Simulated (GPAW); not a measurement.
# NiI2 monolayer: a ladder in the plane-wave cutoff, part 2 of 2

Wanted: the cheapest choice of the plane-wave cutoff that holds the magnetic results of NiI2 monolayer.

GPAW 26.7.0; revPBE with U = 7.5 eV on Ni d; plane waves with GPAW's PAW setups, scalar-relativistic.

So far. Step 6 (Rung 3 (400 eV), start ferro +): The largest moment is that of rung 2, at 1.2 times its CPU time. Step 7 (Rung 3 (400 eV), start antiferro q=(0,1/2,0) +-): This start lies +4.2 meV a seeded atom from the first, a change of +0.0 meV since rung 2; its largest moment is 1.75 μB.

### 8. Rung 4 (500 eV), start ferro +

Contents of order1.py:

```python
import json
import numpy as np
from ase import Atoms
from ase.parallel import paropen, parprint
from gpaw import GPAW

atoms = Atoms(['Ni', 'I', 'I'],
    cell=[[3.892, 0.0, 0.0],
         [-1.946, 3.370571, 0.0],
         [0.0, 0.0, 18.272333]],
    scaled_positions=[[0.0, 0.0, 0.5],
         [0.666667, 0.333333, 0.589543],
         [0.333333, 0.666667, 0.410457]],
    pbc=True,
    magmoms=[2.0, 0.0, 0.0])
atoms.calc = GPAW(mode={'name': 'pw', 'ecut': 500},
    xc='revPBE',
    kpts={'size': (6, 6, 1), 'gamma': True},
    occupations={'name': 'fermi-dirac', 'width': 0.05},
    convergence={'density': 1e-05, 'energy': 1e-05},
    maxiter=200,
    setups={'Ni': ':d,7.5'},
    symmetry={'tolerance': 1e-4},
    txt='order1.txt')
e = atoms.get_potential_energy(force_consistent=True)
res = {'free_energy': e, 'energy_sigma0': atoms.get_potential_energy(), 'fermi_energy': atoms.calc.get_fermi_level()}
res['moments'] = atoms.get_magnetic_moments().tolist()
res['total'] = atoms.get_magnetic_moment()
parprint('site moments (muB):', np.round(res['moments'], 3))
parprint(f"total moment: {res['total']:.3f} muB")
parprint(f'free energy: {e:.6f} eV')
atoms.calc.write('order1.gpw')
with paropen('results.json', 'w') as f:
    json.dump(res, f)
```

The run is started by

```
$ OMP_NUM_THREADS=1 mpirun -n 2 gpaw python order1.py > order1.log
```

Numbers of over 12 decimals in the logs are rounded to 6 here.

The program printed:

```text
site moments (muB): [1.749 0.07  0.07 ]
total moment: 2.000 muB
free energy: -8.181676 eV

--- order1.txt ---
Input parameters:
  mode=PW(ecut=500),
  convergence={'density': 1e-05, 'energy': 1e-05},
  kpts=MonkhorstPack(size=(6, 6, 1), gamma=True),
  maxiter=200,
  occupations=Occupations(name='fermi-dirac', width=0.05),
  setups={'Ni': ':d,7.5'},
  symmetry=Symmetry(tolerance=0.0001),
  xc=XC(name='revPBE')

[...]
|         17 |         3.091 |     0.000 |         3.152 |     0.000 |
|         18 |         3.315 |     0.000 |         3.342 |     0.000 |
|         19 |         3.339 |     0.000 |         3.398 |     0.000 |

Gap: 2.695 eV
Transition (v -> c):
  (s=0, k=0, n=15, [0.00, 0.00, 0.00]) -> (s=1, k=2, n=14, [0.33, -0.17, 0.00])
Direct/indirect transitions are different
Direct gap: 2.768 eV
Transition at: (s=0->1, k=1, n=15, [0.17, 0.00, 0.00])

[key lines of the parts left out:]
Free energy:      -8.181676
Converged in 24 steps
dipole moment: (-3.918639, -6.787282, 0.000163)  # |e|*Ang
Fermi level: -0.886
```

Wall time 34 s (2 MPI ranks of Arm Neoverse V2, shared host); peak memory 0.53 GiB.

Numbers from this step:

```yaml
magnetization: 2 μB
final_state: ferromagnetic
largest_moment: 1.749 μB
```

The largest moment is that of rung 3, at 1.4 times its CPU time.

### 9. Rung 4 (500 eV), start antiferro q=(0,1/2,0) +-

Contents of order2.py:

```python
import json
import numpy as np
from ase import Atoms
from ase.parallel import paropen, parprint
from gpaw import GPAW

atoms = Atoms(['Ni', 'Ni', 'I', 'I', 'I', 'I'],
    cell=[[3.892, 0.0, 0.0],
         [-3.892, 6.741142, 0.0],
         [0.0, 0.0, 18.272333]],
    scaled_positions=[[0.0, 0.0, 0.5],
         [0.0, 0.5, 0.5],
         [0.666667, 0.1666665, 0.589543],
         [0.666667, 0.6666665, 0.589543],
         [0.333333, 0.3333335, 0.410457],
         [0.333333, 0.8333335, 0.410457]],
    pbc=True,
    magmoms=[2.0, -2.0, 0.0, 0.0, 0.0, 0.0])
atoms.calc = GPAW(mode={'name': 'pw', 'ecut': 500},
    xc='revPBE',
    kpts={'size': (6, 3, 1), 'gamma': True},
    occupations={'name': 'fermi-dirac', 'width': 0.05},
    convergence={'density': 1e-05, 'energy': 1e-05},
    maxiter=200,
    setups={'Ni': ':d,7.5'},
    symmetry={'tolerance': 1e-4},
    txt='order2.txt')
e = atoms.get_potential_energy(force_consistent=True)
res = {'free_energy': e, 'energy_sigma0': atoms.get_potential_energy(), 'fermi_energy': atoms.calc.get_fermi_level()}
res['moments'] = atoms.get_magnetic_moments().tolist()
res['total'] = atoms.get_magnetic_moment()
parprint('site moments (muB):', np.round(res['moments'], 3))
parprint(f"total moment: {res['total']:.3f} muB")
parprint(f'free energy: {e:.6f} eV')
atoms.calc.write('order2.gpw')
with paropen('results.json', 'w') as f:
    json.dump(res, f)
```

The run is started by

```
$ OMP_NUM_THREADS=1 mpirun -n 2 gpaw python order2.py > order2.log
```

The program printed:

```text
site moments (muB): [ 1.753 -1.753  0.024 -0.024 -0.024  0.024]
total moment: -0.000 muB
free energy: -16.354959 eV

--- order2.txt ---
Input parameters:
  mode=PW(ecut=500),
  convergence={'density': 1e-05, 'energy': 1e-05},
  kpts=MonkhorstPack(size=(6, 3, 1), gamma=True),
  maxiter=200,
  occupations=Occupations(name='fermi-dirac', width=0.05),
  setups={'Ni': ':d,7.5'},
  symmetry=Symmetry(tolerance=0.0001),
[...]
|         36 |         3.364 |     0.000 |         3.364 |     0.000 |
|         37 |         3.411 |     0.000 |         3.420 |     0.000 |
|        ... |               |           |               |           |
|         39 |         4.843 |     0.000 |         4.843 |     0.000 |

Gap: 2.805 eV
Transition (v -> c):
  (s=1, k=1, n=29, [0.00, 0.33, 0.00]) -> (s=1, k=9, n=30, [0.50, 0.33, 0.00])
Direct/indirect transitions are different
Direct gap: 2.911 eV
Transition at: (s=1, k=2, n=29, [0.17, -0.33, 0.00])

[key lines of the parts left out:]
Free energy:     -16.354959
Converged in 28 steps
dipole moment: (-7.838744, -13.576982, 0.000327)  # |e|*Ang
Fermi level: -0.930
```

The job ended after 3.6 min (2 MPI ranks; peak memory 0.97 GiB; 7.2 min of CPU time).

Read from the output:

| Property | Result |
| --- | --- |
| magnetization | 0 μB |
| final state | antiferromagnetic |
| largest moment | 1.753 μB |

This start lies +4.2 meV a seeded atom from the first, a change of +0.0 meV since rung 3; its largest moment is 1.75 μB.

### 10. Rung 5 (650 eV), start ferro +

order1.py is the script of step 8 with these lines changed:

```diff
@@ -15,3 +15,3 @@
     magmoms=[2.0, 0.0, 0.0])
-atoms.calc = GPAW(mode={'name': 'pw', 'ecut': 500},
+atoms.calc = GPAW(mode={'name': 'pw', 'ecut': 650},
     xc='revPBE',
```

The run is started by

```
$ OMP_NUM_THREADS=1 mpirun -n 2 gpaw python order1.py > order1.log
```

The program printed:

```text
site moments (muB): [1.749 0.07  0.07 ]
total moment: 2.000 muB
free energy: -8.188235 eV

--- order1.txt ---
Input parameters:
  mode=PW(ecut=650),
  convergence={'density': 1e-05, 'energy': 1e-05},
  kpts=MonkhorstPack(size=(6, 6, 1), gamma=True),
  maxiter=200,
  occupations=Occupations(name='fermi-dirac', width=0.05),
  setups={'Ni': ':d,7.5'},
  symmetry=Symmetry(tolerance=0.0001),
  xc=XC(name='revPBE')

[...]
|         17 |         3.090 |     0.000 |         3.152 |     0.000 |
|         18 |         3.316 |     0.000 |         3.345 |     0.000 |
|         19 |         3.371 |     0.000 |         3.435 |     0.000 |

Gap: 2.695 eV
Transition (v -> c):
  (s=0, k=0, n=15, [0.00, 0.00, 0.00]) -> (s=1, k=2, n=14, [0.33, -0.17, 0.00])
Direct/indirect transitions are different
Direct gap: 2.768 eV
Transition at: (s=0->1, k=1, n=15, [0.17, 0.00, 0.00])

[key lines of the parts left out:]
Free energy:      -8.188235
Converged in 24 steps
dipole moment: (-3.918540, -6.787111, 0.000163)  # |e|*Ang
Fermi level: -0.890
```

The job ended after 48 s (2 MPI ranks; peak memory 0.68 GiB; 96 s of CPU time).

Read from the output:

| Item | Value |
| --- | --- |
| magnetization | 2 μB |
| final state | ferromagnetic |
| largest moment | 1.749 μB |

The largest moment is that of rung 4, at 1.4 times its CPU time.

### 11. Rung 5 (650 eV), start antiferro q=(0,1/2,0) +-

order2.py is the script of step 9 with these lines changed:

```diff
@@ -18,3 +18,3 @@
     magmoms=[2.0, -2.0, 0.0, 0.0, 0.0, 0.0])
-atoms.calc = GPAW(mode={'name': 'pw', 'ecut': 500},
+atoms.calc = GPAW(mode={'name': 'pw', 'ecut': 650},
     xc='revPBE',
```

The run is started by

```
$ OMP_NUM_THREADS=1 mpirun -n 2 gpaw python order2.py > order2.log
```

The program printed:

```text
site moments (muB): [ 1.753 -1.753  0.024 -0.024 -0.024  0.024]
total moment: -0.000 muB
free energy: -16.368079 eV

--- order2.txt ---
Input parameters:
  mode=PW(ecut=650),
  convergence={'density': 1e-05, 'energy': 1e-05},
  kpts=MonkhorstPack(size=(6, 3, 1), gamma=True),
  maxiter=200,
  occupations=Occupations(name='fermi-dirac', width=0.05),
  setups={'Ni': ':d,7.5'},
  symmetry=Symmetry(tolerance=0.0001),
[...]
|         36 |         3.363 |     0.000 |         3.363 |     0.000 |
|         37 |         3.626 |     0.000 |         4.057 |     0.000 |
|        ... |               |           |               |           |
|         39 |         4.842 |     0.000 |         4.842 |     0.000 |

Gap: 2.805 eV
Transition (v -> c):
  (s=0, k=1, n=29, [0.00, 0.33, 0.00]) -> (s=0, k=9, n=30, [0.50, 0.33, 0.00])
Direct/indirect transitions are different
Direct gap: 2.911 eV
Transition at: (s=0, k=2, n=29, [0.17, -0.33, 0.00])

[key lines of the parts left out:]
Free energy:     -16.368079
Converged in 28 steps
dipole moment: (-7.838545, -13.576638, 0.000327)  # |e|*Ang
Fermi level: -0.931
```

Wall time 5.1 min (2 MPI ranks); peak memory 1.3 GiB.

This step gave:

```
magnetization  : 0 μB
final state    : antiferromagnetic
largest moment : 1.753 μB
```

This start lies +4.2 meV a seeded atom from the first, a change of -0.0 meV since rung 4; its largest moment is 1.75 μB.

### 12. Rung 6 (800 eV), start ferro +

order1.py is the script of step 10 with these lines changed:

```diff
@@ -15,3 +15,3 @@
     magmoms=[2.0, 0.0, 0.0])
-atoms.calc = GPAW(mode={'name': 'pw', 'ecut': 650},
+atoms.calc = GPAW(mode={'name': 'pw', 'ecut': 800},
     xc='revPBE',
```

The run is started by

```
$ OMP_NUM_THREADS=1 mpirun -n 2 gpaw python order1.py > order1.log
```

The program printed:

```text
site moments (muB): [1.749 0.07  0.07 ]
total moment: 2.000 muB
free energy: -8.188888 eV

--- order1.txt ---
Input parameters:
  mode=PW(ecut=800),
  convergence={'density': 1e-05, 'energy': 1e-05},
  kpts=MonkhorstPack(size=(6, 6, 1), gamma=True),
  maxiter=200,
  occupations=Occupations(name='fermi-dirac', width=0.05),
  setups={'Ni': ':d,7.5'},
  symmetry=Symmetry(tolerance=0.0001),
  xc=XC(name='revPBE')

[...]
|         17 |         3.090 |     0.000 |         3.152 |     0.000 |
|         18 |         3.315 |     0.000 |         3.344 |     0.000 |
|         19 |         3.401 |     0.000 |         3.469 |     0.000 |

Gap: 2.695 eV
Transition (v -> c):
  (s=0, k=0, n=15, [0.00, 0.00, 0.00]) -> (s=1, k=2, n=14, [0.33, -0.17, 0.00])
Direct/indirect transitions are different
Direct gap: 2.768 eV
Transition at: (s=0->1, k=1, n=15, [0.17, 0.00, 0.00])

[key lines of the parts left out:]
Free energy:      -8.188888
Converged in 24 steps
dipole moment: (-3.918533, -6.787098, 0.000163)  # |e|*Ang
Fermi level: -0.887
```

It took 69 s on 2 MPI ranks; peak memory 0.79 GiB.

Read from the output:

* magnetization: 2 μB
* final state: ferromagnetic
* largest moment: 1.749 μB

The largest moment is that of rung 5, at 1.4 times its CPU time.

### 13. Rung 6 (800 eV), start antiferro q=(0,1/2,0) +-

order2.py is the script of step 11 with these lines changed:

```diff
@@ -18,3 +18,3 @@
     magmoms=[2.0, -2.0, 0.0, 0.0, 0.0, 0.0])
-atoms.calc = GPAW(mode={'name': 'pw', 'ecut': 650},
+atoms.calc = GPAW(mode={'name': 'pw', 'ecut': 800},
     xc='revPBE',
```

The run is started by

```
$ OMP_NUM_THREADS=1 mpirun -n 2 gpaw python order2.py > order2.log
```

The program printed:

```text
site moments (muB): [ 1.753 -1.753  0.024 -0.024 -0.024  0.024]
total moment: 0.000 muB
free energy: -16.369387 eV

--- order2.txt ---
Input parameters:
  mode=PW(ecut=800),
  convergence={'density': 1e-05, 'energy': 1e-05},
  kpts=MonkhorstPack(size=(6, 3, 1), gamma=True),
  maxiter=200,
  occupations=Occupations(name='fermi-dirac', width=0.05),
  setups={'Ni': ':d,7.5'},
  symmetry=Symmetry(tolerance=0.0001),
[...]
|         36 |         3.363 |     0.000 |         3.363 |     0.000 |
|         37 |         4.056 |     0.000 |         4.056 |     0.000 |
|        ... |               |           |               |           |
|         39 |         4.847 |     0.000 |         4.847 |     0.000 |

Gap: 2.805 eV
Transition (v -> c):
  (s=1, k=1, n=29, [0.00, 0.33, 0.00]) -> (s=1, k=9, n=30, [0.50, 0.33, 0.00])
Direct/indirect transitions are different
Direct gap: 2.911 eV
Transition at: (s=1, k=2, n=29, [0.17, -0.33, 0.00])

[key lines of the parts left out:]
Free energy:     -16.369387
Converged in 28 steps
dipole moment: (-7.838531, -13.576614, 0.000327)  # |e|*Ang
Fermi level: -0.931
```

Wall time 8.1 min (2 MPI ranks); peak memory 1.6 GiB; 16 min of CPU time.

Numbers from this step:

- magnetization: 0 μB
- final state: antiferromagnetic
- largest moment: 1.753 μB

This start lies +4.2 meV a seeded atom from the first, a change of -0.0 meV since rung 5; its largest moment is 1.75 μB.

### 14. Side by side

Ladder, by row:

```tsv
rung	cutoff (eV)	state from the first start	state from the second start	second less first (meV a seeded atom)	moment, first (μB)	moment, second (μB)	CPU time (s)
1	250	ferromagnetic	antiferromagnetic	4.111	1.748	1.752	158.4
2	325	ferromagnetic	antiferromagnetic	4.172	1.748	1.753	273.9
3	400	ferromagnetic	antiferromagnetic	4.19	1.749	1.753	358.1
4	500	ferromagnetic	antiferromagnetic	4.196	1.749	1.753	501
5	650	ferromagnetic	antiferromagnetic	4.196	1.749	1.753	711.1
6	800	ferromagnetic	antiferromagnetic	4.195	1.749	1.753	1113
```

### 15. Summary of results

| Quantity | Value |
| --- | --- |
| range of the moment in the table, first start | 1.75 to 1.75 μB |
| range of CPU time | 2.6 min to 19 min |
| range of the energy difference | 4.11 to 4.20 meV a seeded atom |
| first rung from which all stay within 2 meV of the last | 1 |

What this shows: From rung 1 on the result stays within 0.084 meV of the last rung, inside the margin of 2 meV set for it, at 14 % of the last rung's cost. The first start ends lower on every rung of the table; whether functional and cell give the true order is another question.

[Logs and program files are shortened in this print: banners, set-up blocks, solver, clock and traceback lines can be left out without a mark of their own.]

[Logs are printed without paths, hosts, clocks, repeated set-up lines and the standing remarks that a program may print on its own settings, such as how far it seeks lower states.]

[Hosts, paths, dates, database ids (printed as entryN), source tags and the programs' standing remarks are cut or masked in the printed files.]

[Where a cell is said to come from a database of computed structures, the database is the Materials Project.]
